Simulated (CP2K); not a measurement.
Two runs for the C K edge of 2-carboxyfuran. Run A: CP2K XAS_TDP, all-electron GAPW, PBEh(45%), aug-cc-pVDZ, TDA, no relativity. Run B differs in one setting.

First lines with a strength over 0.0015. A:

| atom | energy (eV) | states | strength, one atom |
| --- | --- | --- | --- |
| C2 (bonded to C and 2 O) | 283.48 | 1 | 0.0657 |
|  | 288.23 | 1 | 0.0038 |
|  | 288.41 | 1 | 0.0155 |
|  | 289.06 | 1 | 0.0015 |
|  | 289.58 | 1 | 0.0019 |
| C4 (bonded to 2 C and O) | 282.56 | 1 | 0.0317 |
|  | 286.12 | 1 | 0.0195 |
|  | 286.35 | 1 | 0.0168 |
|  | 286.78 | 1 | 0.0128 |
|  | 286.86 | 1 | 0.0118 |
| C5 (bonded to 2 C and H) | 281.24 | 1 | 0.0471 |
|  | 284.63 | 1 | 0.0071 |
|  | 284.90 | 1 | 0.0091 |
|  | 285.95 | 1 | 0.0029 |
|  | 286.39 | 1 | 0.0017 |
| C6 (bonded to 2 C and H) | 282.08 | 1 | 0.0385 |
|  | 283.08 | 1 | 0.0160 |
|  | 284.50 | 1 | 0.0106 |
|  | 285.66 | 1 | 0.0024 |
|  | 286.08 | 1 | 0.0023 |
| C7 (bonded to C, O and H) | 282.38 | 1 | 0.0535 |
|  | 285.95 | 1 | 0.0053 |
|  | 286.06 | 1 | 0.0164 |
|  | 286.81 | 1 | 0.0144 |
|  | 287.10 | 1 | 0.0057 |

B:

| atom | energy (eV) | states | strength, one atom |
| --- | --- | --- | --- |
| C2 (bonded to C and 2 O) | 278.15 | 1 | 0.0439 |
|  | 281.50 | 1 | 0.0168 |
|  | 282.67 | 1 | 0.0064 |
|  | 282.88 | 1 | 0.0057 |
|  | 283.25 | 1 | 0.0022 |
| C4 (bonded to 2 C and O) | 276.64 | 1 | 0.0184 |
|  | 279.46 | 1 | 0.0050 |
|  | 280.35 | 1 | 0.0277 |
|  | 280.42 | 1 | 0.0039 |
|  | 280.89 | 1 | 0.0019 |
| C5 (bonded to 2 C and H) | 275.48 | 1 | 0.0306 |
|  | 277.94 | 1 | 0.0093 |
|  | 278.23 | 1 | 0.0032 |
|  | 278.96 | 1 | 0.0021 |
|  | 279.61 | 1 | 0.0031 |
| C6 (bonded to 2 C and H) | 275.92 | 1 | 0.0044 |
|  | 276.96 | 1 | 0.0390 |
|  | 277.98 | 1 | 0.0047 |
|  | 279.36 | 1 | 0.0020 |
|  | 279.73 | 1 | 0.0021 |
| C7 (bonded to C, O and H) | 276.77 | 1 | 0.0362 |
|  | 279.08 | 1 | 0.0112 |
|  | 279.48 | 1 | 0.0057 |
|  | 280.40 | 1 | 0.0041 |
|  | 280.85 | 1 | 0.0032 |

Which was it: scalar relativity switched on, the basis, the functional, GW2X switched on?

The functional (functional from PBEh(45%) to PBE0; the lines alone don't name the new value). A functional moves all lines by electronvolts and changes their spacings and strengths. Against PBEh(45%) in aug-cc-pVDZ, the leading lines move by -5.33 eV (C2, to 278.15), -5.92 eV (C4, to 276.64), -5.76 eV (C5, to 275.48) and -5.61 eV (C7, to 276.77); the strength of C2's goes from 0.0657 to 0.0439. For C6 the rule picks another line of the list in the two runs, so no shift is given. The next line of C2 over the strength cut lies 3.35 eV higher, against 4.75.

Measured cost of the runs behind these results (CP2K, core-level spectrum, C5H4O3, 12 atoms, basis aug-cc-pVDZ), all on 2 threads of Arm Neoverse V2, shared host:

| level | wall time |
| --- | --- |
| PBEh(45%), all-electron | 2.2 min |
| PBE0, all-electron | 2.1 min |

[Hosts, paths, dates, database ids (printed as entryN), source tags and the programs' standing remarks are cut or masked in the printed files.]
